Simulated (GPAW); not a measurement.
LiCl (honeycomb monolayer), treated twice.

The cell holds 2 atoms: 1 Li and 1 Cl. Cell: a = 3.889 Å, b = 3.889 Å, c = 11.400 Å, α = 90.0°, β = 90.0°, γ = 120.0°. Vacuum lies along c.

```xyz
2
Lattice="3.8890 0.0000 0.0000 -1.9445 3.3680 0.0000 0.0000 0.0000 11.4000" Properties=species:S:1:pos:R:3
Li    0.0000    2.2453    5.6938
Cl    1.9445    1.1227    5.7062
```

The structure was relaxed with LDA. The runs that relaxed it are not among those shown.

The first (GPAW, one-shot HSE06 on LDA, PAW, 9×9×1 mesh, static) moved the gap on the mesh from 5.94 eV to 7.38 eV.

**Question.** What gap does the second give (GPAW, G0W0 on LDA, extrapolated in the cutoff, PAW, 9×9×1 mesh, screening to 80 eV, full frequency, Hilbert transform)?

10.21 eV, that is +2.83 eV from the first. The hybrid holds a fixed share of exchange, while G0W0 computes the screening of this system.

These stock PAW sets were not made for GW.

In the G0W0, extrapolated in the cutoff run levels were corrected at 2 k points alone, so a gap called «on the mesh» is the least over those, and an edge elsewhere would be missed.

Wall times in the study that this comes from, which may hold more runs than are used here (GPAW, LiCl, 2 atoms, k-mesh 9×9×1, cutoff 600 eV), all on 4 MPI ranks of Arm Neoverse V1, shared host:

| run | level | bands | screening cutoff | frequencies | wall time |
| --- | --- | --- | --- | --- | --- |
| SCF | LDA | – | – | – | 6.1 s |
| states at fixed density | LDA | 252 | – | – | 3.3 min |
| hybrid levels | HSE06 on LDA | – | – | – | 4.1 s |
| G0W0 | LDA | – | 80 eV | full frequency | 8 min |

Each time is that of one step. Some steps read the files of earlier runs, which need not all be listed here.

[Paths, hosts, dates, memory and timing lines, banners, echoed tables and standing remarks are left out of the program output.]

[Logs are printed without paths, hosts, clocks, repeated set-up lines and the standing remarks that a program may print on its own settings, such as how far it seeks lower states.]

[Runs of the session that timed out or met a known fault of the program may be left out.]

[Hosts, paths, dates, database ids (printed as entryN), source tags and the programs' standing remarks are cut or masked in the printed files.]
